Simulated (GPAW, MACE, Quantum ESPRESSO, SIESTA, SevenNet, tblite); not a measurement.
# Predicting plane-wave site energies from SIESTA DZP, PBE: Ag in place of Cu in Σ5 (310)[001] symmetric tilt boundary in Cu with 8 % Sn, 0 of 6 solute atoms at the boundaries (72 atoms)

The cell holds 72 atoms: 66 Cu and 6 Sn. Its edges and angles: a = 7.433 Å, b = 5.876 Å, c = 21.728 Å, α = 90.0°, β = 90.0°, γ = 90.0°. It derives from Cu. Two grains of Cu, mirror images, two boundaries a cell, the joint chosen and relaxed with the MACE-MP-0b2 potential; the cell scaled by Vegard's rule for 6 Sn among 72 atoms, 0 of them put at random on the 24 sites nearest the other grain and the rest on the 24 sites farthest from it; atoms relaxed with that potential at fixed cell. Lattice constants are starting values near those of PBE. Then the atoms were relaxed with MACE MP-0b3 medium in the fixed cell. Regions: lower grain, 36 atoms (34 Cu and 2 Sn); upper grain, 36 atoms (32 Cu and 4 Sn).

Calculated with Quantum ESPRESSO 7.5: PBE; plane waves, SSSP efficiency, 60/480 Ry; k-points Γ. The cheaper level is PBE; DZP orbitals, shift 0.01 Ry, mesh 500 Ry; k-points Γ. Each row is one cell with Ag in place of Cu, relaxed with MACE MP-0b3 medium; both levels solve the same cells, and energies are counted from site Cu60 at each level.

| energy from SIESTA DZP, PBE (eV) | energy from plane waves (eV) | site |
| --- | --- | --- |
| 0.000 | 0 | Cu60 |
| 0.010 | 0.1182 | Cu38 |
| 0.107 | 0.1930 | Cu68 |
| 0.169 | ? | ? |
| 0.315 | 0.3215 | Cu63 |

In doubt: a PseudoDojo file used here is known to give poor structures and forces (SIESTA), which bears on pressures, cells, forces and phonons.

Task: Fit a straight line to the rows given and interpolate to the withheld row.

**Working.**

Take u as the energy from SIESTA DZP, PBE and v as that from plane waves.

```
    u (eV)    v (eV)
         0         0
0.00992800  0.118246
  0.107048  0.192970
  0.314611  0.321465
```

With n = 4: mean u = 0.107897, mean v = 0.158170, Σ(u − ū)² = 0.063971, Σ(u − ū)(v − v̄) = 0.054703. Slope b = 0.054703 / 0.063971 = 0.85512; intercept a = v̄ − b ū = 0.065905.

At the withheld site u = 0.1687, and v = a + b u.

Prediction at 0.169: 0.2101 eV. The run gave 0.1682 eV, so the fit is high by 0.042 eV (25 % of the value).

The slope of 0.86 says that SIESTA DZP, PBE spreads the sites about as widely as plane waves do. Taken as it stands, without the line, its value misses the withheld site by 5.1e-4 eV. Among the rows given, the largest miss of the fit is at 0.000, by 0.066 eV (21 % of the range of the table).

Limits: Few sites, one cell. The geometries are those of MACE MP-0b3 medium, not of DFT.

Wall times in the study that this comes from, which may hold more runs than are used here (72 atoms), on shared hosts:

| program | run | level | formula | k-mesh | basis | hardware | runs | wall time |
| --- | --- | --- | --- | --- | --- | --- | --- | --- |
| Quantum ESPRESSO's pw.x | SCF | PBE | Cu11Sn | 1×1×1 | – | 4 MPI ranks of Intel Xeon Platinum 8259CL at 2.50GHz (Skylake/Cascade Lake) | 1 | 7.8 min |
| Quantum ESPRESSO's pw.x | SCF | PBE | Cu65AgSn6 | 1×1×1 | – | 4 MPI ranks of Intel Xeon Platinum 8259CL at 2.50GHz (Skylake/Cascade Lake) | 5 | 7.4 to 7.8 min each |

[Logs are printed without paths, hosts, clocks, repeated set-up lines and the standing remarks that a program may print on its own settings, such as how far it seeks lower states.]

[Hosts, paths, dates, database ids (printed as entryN), source tags and the programs' standing remarks are cut or masked in the printed files.]
